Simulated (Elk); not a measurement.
# NiPd2Ru: a list in the functional

One start of NiPd2Ru is run at each set of the functional.

Calculated with Elk 11.2.3 (patched build); several functionals; all-electron APW+lo, Dirac cores, scalar-relativistic bands.

## 1. Starting point

Symmetry: P4/mmm, No. 123, tetragonal system. The conventional cell has a = 3.965 Å, b = 3.965 Å, c = 3.741 Å, α = 90.00°, β = 90.00°, γ = 90.00°. Nearest to Ru lie 8 Pd at 2.73 Å and 4 Ni at 2.80 Å. Ni has 8 Pd at 2.73 Å and 4 Ru at 2.80 Å nearest. Nearest to Pd lie 4 Ru at 2.73 Å and 4 Ni at 2.73 Å and 4 Pd at 2.80 Å. invented: FeNiPt2 (P4/mmm) with Pd for Pt, Ru for Fe. Farther neighbours are not listed.

The cell is a made-up one and need not be a known phase.

## 2. Set 1 (LDA (Perdew-Wang)), start ferro +

Each set takes another functional on the same cell and mesh.

Moments are seeded by fields in the spheres (the last three columns under atoms), set against the wanted direction and reduced each loop.

Input file elk.in:

```
tasks
  0

xctype
  3

rgkmax
  7.0

nempty
  14

swidth
  0.002

reducebf
  0.5

epsengy
  1e-05

maxscl
  100

lmaxi
  3

spinpol
  .true.

sppath
  './'

avec
  7.49316848553 0.00000000000 0.00000000000
  0.00000000000 7.49316848553 0.00000000000
  0.00000000000 0.00000000000 7.06919520139

atoms
  3
  'Ru.in'
  1
  0.0000000000 0.0000000000 0.0000000000   0.000000 0.000000 0.000000
  'Ni.in'
  1
  0.5000000000 0.5000000000 0.0000000000   0.000000 0.000000 -0.030000
  'Pd.in'
  2
  0.5000000000 0.0000000000 0.5000000000   0.000000 0.000000 0.000000
  0.0000000000 0.5000000000 0.5000000000   0.000000 0.000000 0.000000

ngridk
  6 6 6
```

Run with:

```console
$ OMP_NUM_THREADS=4 elk
```

Numbers of over 12 decimals in the logs are rounded to 6 here.

The program printed:

```text
Info(gndstate): no moment of its own; a second start begins; STATE.OUT holds the state before
Warning(gndstate): too few loops for a start from a stronger field : 100
 a state with a moment may lie lower: a larger maxscl lets the run look
Warning(gndstate): core states of species 2 leak from the muffin-tin :   0.2841273034E-03

--- INFO.OUT ---
┌─────────────────────────┐
│ Elk code version 11.2.3 │
└─────────────────────────┘

All units are atomic (Hartree, Bohr, etc.)

┌─────────────────────────────────────────────────┐
│ Ground-state run starting from atomic densities │
└─────────────────────────────────────────────────┘

Lattice vectors :
   7.493168486       0.000000000       0.000000000
   0.000000000       7.493168486       0.000000000
   0.000000000       0.000000000       7.069195201

Species : 1 (Ru)
 parameters loaded from : Ru.in
 name : ruthenium
 nuclear charge    :   -44.00000000
 electronic charge :    44.00000000
 atomic mass :    184239.3393
 muffin-tin radius :    2.550377336
 number of radial points in muffin-tin :    597
 inner part over the whole radius :   0.9754902901E-02
 number on inner part of muffin-tin    :    424
 approximate nuclear radius :   0.8462081736E-04
 number of mesh points to nuclear radius :    212
 atomic positions (lattice), magnetic fields (Cartesian) :
  1 :   0.00000000  0.00000000  0.00000000    0.00000000  0.00000000  0.00000000

Species : 2 (Ni)
 parameters loaded from : Ni.in
 name : nickel
 nuclear charge    :   -28.00000000
 electronic charge :    28.00000000
 atomic mass :    106991.5231
 muffin-tin radius :    2.400000000
 number of radial points in muffin-tin :    497
 inner part over the whole radius :   0.9944305101E-02
 number on inner part of muffin-tin    :    351
 approximate nuclear radius :   0.7325707712E-04
 number of mesh points to nuclear radius :    168
 atomic positions (lattice), magnetic fields (Cartesian) :
  1 :   0.50000000  0.50000000  0.00000000    0.00000000  0.00000000 -0.03000000

Species : 3 (Pd)
 parameters loaded from : Pd.in
 name : palladium
 nuclear charge    :   -46.00000000
 electronic charge :    46.00000000
 atomic mass :    193991.7927
 muffin-tin radius :    2.550377336
 number of radial points in muffin-tin :    497
 inner part over the whole radius :   0.9683800551E-02
 number on inner part of muffin-tin    :    353
 approximate nuclear radius :   0.8586907259E-04
 number of mesh points to nuclear radius :    177
 atomic positions (lattice), magnetic fields (Cartesian) :
  1 :   0.50000000  0.00000000  0.50000000    0.00000000  0.00000000  0.00000000
  2 :   0.00000000  0.50000000  0.50000000    0.00000000  0.00000000  0.00000000

Total number of atoms per unit cell :    4
Total muffin-tin volume :    266.3660525
 ratio of muffin-tin to unit cell volume :   0.6710855767

Spin treatment :
 spin-polarised
 global magnetic field (Cartesian) :    0.000000000       0.000000000       0.000000000
 collinear magnetisation in z-direction

Number of Bravais lattice symmetries :   16
Number of crystal symmetries         :   16
Crystal has inversion symmetry
Real symmetric eigensolver will be used

k-point grid :      6     6     6
k-point offset :    0.000000000       0.000000000       0.000000000
k-point set is reduced with full crystal symmetry group
Total number of k-points :       40

Muffin-tin radius times maximum |G+k| :    7.000000000
 using average radius
Maximum |G+k| for APW functions       :    2.785755871
Maximum (1/2)|G+k|²                   :    3.880217886
Maximum |G| for potential and density :    12.00000000
Constant for pseudocharge density :    8
 order of it for each species :   15  15  15
 order of it for pair densities of each species (exact exchange by exxq0 0: 15) :   10   8  10
Radial integration step length :    1

G-vector grid sizes :     30    30    28
Number of G-vectors :    11643

Maximum angular momentum used for
 APW functions            :    8
 outer part of muffin-tin :    6
 inner part of muffin-tin :    3

Number of empty states         :     56
Total number of valence states :    182
Total number of core states    :     96

Third-order local-orbitals added for an l without core states : T
Total number of local-orbitals :     76

Exchange-correlation functional :      3     0     0
 Perdew-Wang/Ceperley-Alder, Phys. Rev. B 45, 13244 (1992)
 gradient requirement :    0
 local density approximation (LDA)

Smearing type :    3
 Fermi-Dirac
Smearing width :   0.2000000000E-02
Effective electronic temperature (K) :    631.5500496

Mixing type :    3
 Broyden mixing, J. Phys. A: Math. Gen. 17, L317 (1984)

Kohn-Sham potential initialised from atomic data

┌──────────────────────────────┐
│ Self-consistent loop started │
└──────────────────────────────┘

┌─────────────────┐
│ Loop number : 1 │
└─────────────────┘

Energies :
 Fermi                       :     0.183051
 sum of occupied eigenvalues :     -9613.3518926984
 electron kinetic            :      16756.581921634
 core electron kinetic       :      16138.864645355
 Coulomb                     :     -32417.088146905
 Coulomb potential           :     -25781.061186944
 nuclear-nuclear             :     -2132.5329164575
 electron-nuclear            :     -34859.155155081
 Hartree                     :      4574.5999246337
 Madelung                    :     -19526.557553433
 xc potential                :     -588.85325415431
 xc effective B-field        :    -0.22902195136626E-02
 external B-field            :      0.000000
 exchange                    :     -452.68040837060
 correlation                 :     -15.269635219587
 electron entropic           :    -0.22934060650745E-02
 total energy                :     -16128.458562266
 (external B-field energy excluded from total)

Density of states at Fermi energy :    172.0051024
 (states/Hartree/unit cell)

Estimated indirect band gap :   0.8176647366E-04
 from k-point 15 to k-point 15
Estimated direct band gap   :   0.8176647366E-04
 at k-point 15

Charges :
 core                        :    96.00000000
 valence                     :    68.00000000
 interstitial                :    4.916008656
 muffin-tins (core leakage)
  species : 1 (Ru)
   atom 1                    :    43.65148918     ( -0.5213074157E-05)
  species : 2 (Ni)
   atom 1                    :    28.80564009     (  0.2731521635E-03)
  species : 3 (Pd)
   atom 1                    :    43.31343104     ( -0.1103868689E-04)
   atom 2                    :    43.31343104     ( -0.1103868689E-04)
 total in muffin-tins        :    159.0839913
 total calculated charge     :    163.9983511
 total charge                :    164.0000000
 error                       :   0.1648895035E-02

Moments :
 interstitial                :  -0.2161935521E-01
 muffin-tins
  species : 1 (Ru)
   atom 1                    :   0.4327823242E-01
  species : 2 (Ni)
   atom 1                    :   0.2371636063
  species : 3 (Pd)
   atom 1                    :   0.3215061537E-01
   atom 2                    :   0.3215061537E-01
 total in muffin-tins        :   0.3447430694
 total moment                :   0.3231237142

[... earlier loops left out ...]

┌──────────────────┐
│ Loop number : 90 │
└──────────────────┘

Energies :
 Fermi                       :     0.270062
 sum of occupied eigenvalues :     -9603.7686864843
 electron kinetic            :      16778.104180183
 core electron kinetic       :      16140.049298395
 Coulomb                     :     -32439.400017573
 Coulomb potential           :     -25760.020571457
 nuclear-nuclear             :     -2132.5329164575
 electron-nuclear            :     -34926.763917978
 Hartree                     :      4619.8968168627
 Madelung                    :     -19559.389731844
 xc potential                :     -621.85229519389
 xc effective B-field        :    -0.15008950906792E-07
 external B-field            :      0.000000
 exchange                    :     -453.82143022130
 correlation                 :     -15.305729075684
 electron entropic           :    -0.25603609177493E-02
 total energy                :     -16130.425557048
 (external B-field energy excluded from total)

Density of states at Fermi energy :    187.2192645
 (states/Hartree/unit cell)

Estimated indirect band gap :   0.4529696125E-03
 from k-point 17 to k-point 8
Estimated direct band gap   :   0.1765511728E-02
 at k-point 23

Charges :
 core                        :    96.00000000
 valence                     :    68.00000000
 interstitial                :    4.158253324
 muffin-tins (core leakage)
  species : 1 (Ru)
   atom 1                    :    42.64868230     ( -0.5216354015E-05)
  species : 2 (Ni)
   atom 1                    :    27.15571902     (  0.2841273034E-03)
  species : 3 (Pd)
   atom 1                    :    45.01867268     ( -0.1103927507E-04)
   atom 2                    :    45.01867268     ( -0.1103927507E-04)
 total in muffin-tins        :    159.8417467
 total calculated charge     :    163.9984675
 total charge                :    164.0000000
 error                       :   0.1532549969E-02

Moments :
 interstitial                :   0.1060049147E-04
 muffin-tins
  species : 1 (Ru)
   atom 1                    :  -0.7649875845E-03
  species : 2 (Ni)
   atom 1                    :  -0.5226662638E-03
  species : 3 (Pd)
   atom 1                    :  -0.1544845889E-03
   atom 2                    :  -0.1544845889E-03
 total in muffin-tins        :  -0.1596623026E-02
 total moment                :  -0.1586022535E-02

┌──────────────────────────────┐
│ Self-consistent loop stopped │
└──────────────────────────────┘

Warning : core states of species 2 leak from the muffin-tin :   0.2841273034E-03

Wrote STATE.OUT
```

The job ended after 7.8 min (4 threads of Arm Neoverse V2, shared host; peak memory 0.37 GiB; 30 min of CPU time).

The moments died away, and this build then starts once more from a stronger push, within the same count of loops. It warns that loops lacked for a still stronger start, so a state with moments is not ruled out.

Spin moment in the muffin-tin sphere by atom:

| atom | spin moment in the muffin-tin sphere (μB) |
| --- | --- |
| Ru1 | -0.0008 |
| Ni2 | -0.0005 |
| Pd3 | -0.0002 |
| Pd4 | -0.0002 |

Read from the output:

```yaml
final_state: non-magnetic
```

After 90 cycles the seed has died away: no moment is left.

## 3. Set 2 (PBE), start ferro +

Changes to elk.in since step 2:

```diff
@@ -4,3 +4,3 @@
 xctype
-  3
+  20
```

Run with:

```console
$ OMP_NUM_THREADS=4 elk
```

The program printed:

```text
Warning(gndstate): core states of species 2 leak from the muffin-tin :   0.2734871079E-03

--- INFO.OUT ---
┌─────────────────────────┐
│ Elk code version 11.2.3 │
└─────────────────────────┘

All units are atomic (Hartree, Bohr, etc.)

┌─────────────────────────────────────────────────┐
│ Ground-state run starting from atomic densities │
└─────────────────────────────────────────────────┘

Lattice vectors :
   7.493168486       0.000000000       0.000000000
   0.000000000       7.493168486       0.000000000
   0.000000000       0.000000000       7.069195201

Species : 1 (Ru)
 muffin-tin radius :    2.550377336
 atomic positions (lattice), magnetic fields (Cartesian) :
  1 :   0.00000000  0.00000000  0.00000000    0.00000000  0.00000000  0.00000000

Species : 2 (Ni)
 muffin-tin radius :    2.400000000
 atomic positions (lattice), magnetic fields (Cartesian) :
  1 :   0.50000000  0.50000000  0.00000000    0.00000000  0.00000000 -0.03000000

Species : 3 (Pd)
 muffin-tin radius :    2.550377336
 atomic positions (lattice), magnetic fields (Cartesian) :
  1 :   0.50000000  0.00000000  0.50000000    0.00000000  0.00000000  0.00000000
  2 :   0.00000000  0.50000000  0.50000000    0.00000000  0.00000000  0.00000000

Total number of atoms per unit cell :    4
Total muffin-tin volume :    266.3660525
 ratio of muffin-tin to unit cell volume :   0.6710855767

Spin treatment :
 spin-polarised
 global magnetic field (Cartesian) :    0.000000000       0.000000000       0.000000000
 collinear magnetisation in z-direction

Number of Bravais lattice symmetries :   16
Number of crystal symmetries         :   16
Crystal has inversion symmetry
Real symmetric eigensolver will be used

k-point grid :      6     6     6
[...]
electron-nuclear            :     -34951.823786842
 Hartree                     :      4622.7687549655
 Madelung                    :     -19571.858068206
 xc potential                :     -633.16341671799
 xc effective B-field        :    -0.46944090102643E-01
 external B-field            :      0.000000
 exchange                    :     -477.15714920011
 correlation                 :     -8.589500
 electron entropic           :    -0.22514710641604E-02
 total energy                :     -16146.724211676
 (external B-field energy excluded from total)

Density of states at Fermi energy :    171.4735163
 (states/Hartree/unit cell)

Estimated indirect band gap :   0.4039765303E-03
 from k-point 20 to k-point 29
Estimated direct band gap   :   0.1581072613E-02
 at k-point 22

Charges :
 core                        :    96.00000000
 valence                     :    68.00000000
 interstitial                :    4.158601494
 muffin-tins (core leakage)
  species : 1 (Ru)
   atom 1                    :    42.64570609     ( -0.2773943351E-06)
  species : 2 (Ni)
   atom 1                    :    27.13183342     (  0.2734871079E-03)
  species : 3 (Pd)
   atom 1                    :    45.03192950     ( -0.6840141147E-06)
   atom 2                    :    45.03192950     ( -0.6840141147E-06)
 total in muffin-tins        :    159.8413985
 total calculated charge     :    163.9985776
 total charge                :    164.0000000
 error                       :   0.1422384462E-02

Moments :
 interstitial                :  -0.2088560163E-01
 muffin-tins
  species : 1 (Ru)
   atom 1                    :    1.411105698
  species : 2 (Ni)
   atom 1                    :   0.7778177156
  species : 3 (Pd)
   atom 1                    :   0.2330431845
   atom 2                    :   0.2330431845
 total in muffin-tins        :    2.655009783
 total moment                :    2.634124181

┌──────────────────────────────┐
│ Self-consistent loop stopped │
└──────────────────────────────┘

Warning : core states of species 2 leak from the muffin-tin :   0.2734871079E-03

Wrote STATE.OUT
```

Wall time 7.2 min (4 threads); peak memory 0.49 GiB.

Spin moment in the muffin-tin sphere by atom:

| atom | spin moment in the muffin-tin sphere (μB) |
| --- | --- |
| Ru1 | 1.41 |
| Ni2 | 0.78 |
| Pd3 | 0.23 |
| Pd4 | 0.23 |

This step gave:

```yaml
magnetization: 2.634 μB
final_state: ferromagnetic
```

The largest moment moves by +1.41 μB from set 1, at 0.93 times its CPU time.

## 4. Set 3 (PBEsol), start ferro +

Changes to elk.in since step 3:

```diff
@@ -4,3 +4,3 @@
 xctype
-  20
+  22
```

Run with:

```console
$ OMP_NUM_THREADS=4 elk
```

The program printed:

```text
Warning(gndstate): core states of species 2 leak from the muffin-tin :   0.2789887708E-03

--- INFO.OUT ---
┌─────────────────────────┐
│ Elk code version 11.2.3 │
└─────────────────────────┘

All units are atomic (Hartree, Bohr, etc.)

┌─────────────────────────────────────────────────┐
│ Ground-state run starting from atomic densities │
└─────────────────────────────────────────────────┘

Lattice vectors :
   7.493168486       0.000000000       0.000000000
   0.000000000       7.493168486       0.000000000
[...]
error                       :   0.1438079947E-02

Moments :
 interstitial                :  -0.1283549198E-01
 muffin-tins
  species : 1 (Ru)
   atom 1                    :    1.287228185
  species : 2 (Ni)
   atom 1                    :   0.7482643950
  species : 3 (Pd)
   atom 1                    :   0.2168758727
   atom 2                    :   0.2168758727
 total in muffin-tins        :    2.469244325
 total moment                :    2.456408833

┌──────────────────────────────┐
│ Self-consistent loop stopped │
└──────────────────────────────┘

Warning : core states of species 2 leak from the muffin-tin :   0.2789887708E-03

Wrote STATE.OUT

[key lines of the parts left out:]
total energy                :     -16138.283889309
```

Run time: 9.6 min. Hardware: 4 threads; peak memory 0.49 GiB; 38 min of CPU time.

This step gave:

* magnetization: 2.456 μB
* final state: ferromagnetic
* largest moment: 1.287 μB

The largest moment moves by -0.12 μB from set 2, at 1.3 times its CPU time.

(Continued in part 2 of 2.)

[Logs and program files are shortened in this print: banners, set-up blocks, solver, clock and traceback lines can be left out without a mark of their own.]

[Logs are printed without paths, hosts, clocks, repeated set-up lines and the standing remarks that a program may print on its own settings, such as how far it seeks lower states.]

[Hosts, paths, dates, database ids (printed as entryN), source tags and the programs' standing remarks are cut or masked in the printed files.]

[Where a cell is said to come from a database of computed structures, the database is the Materials Project.]
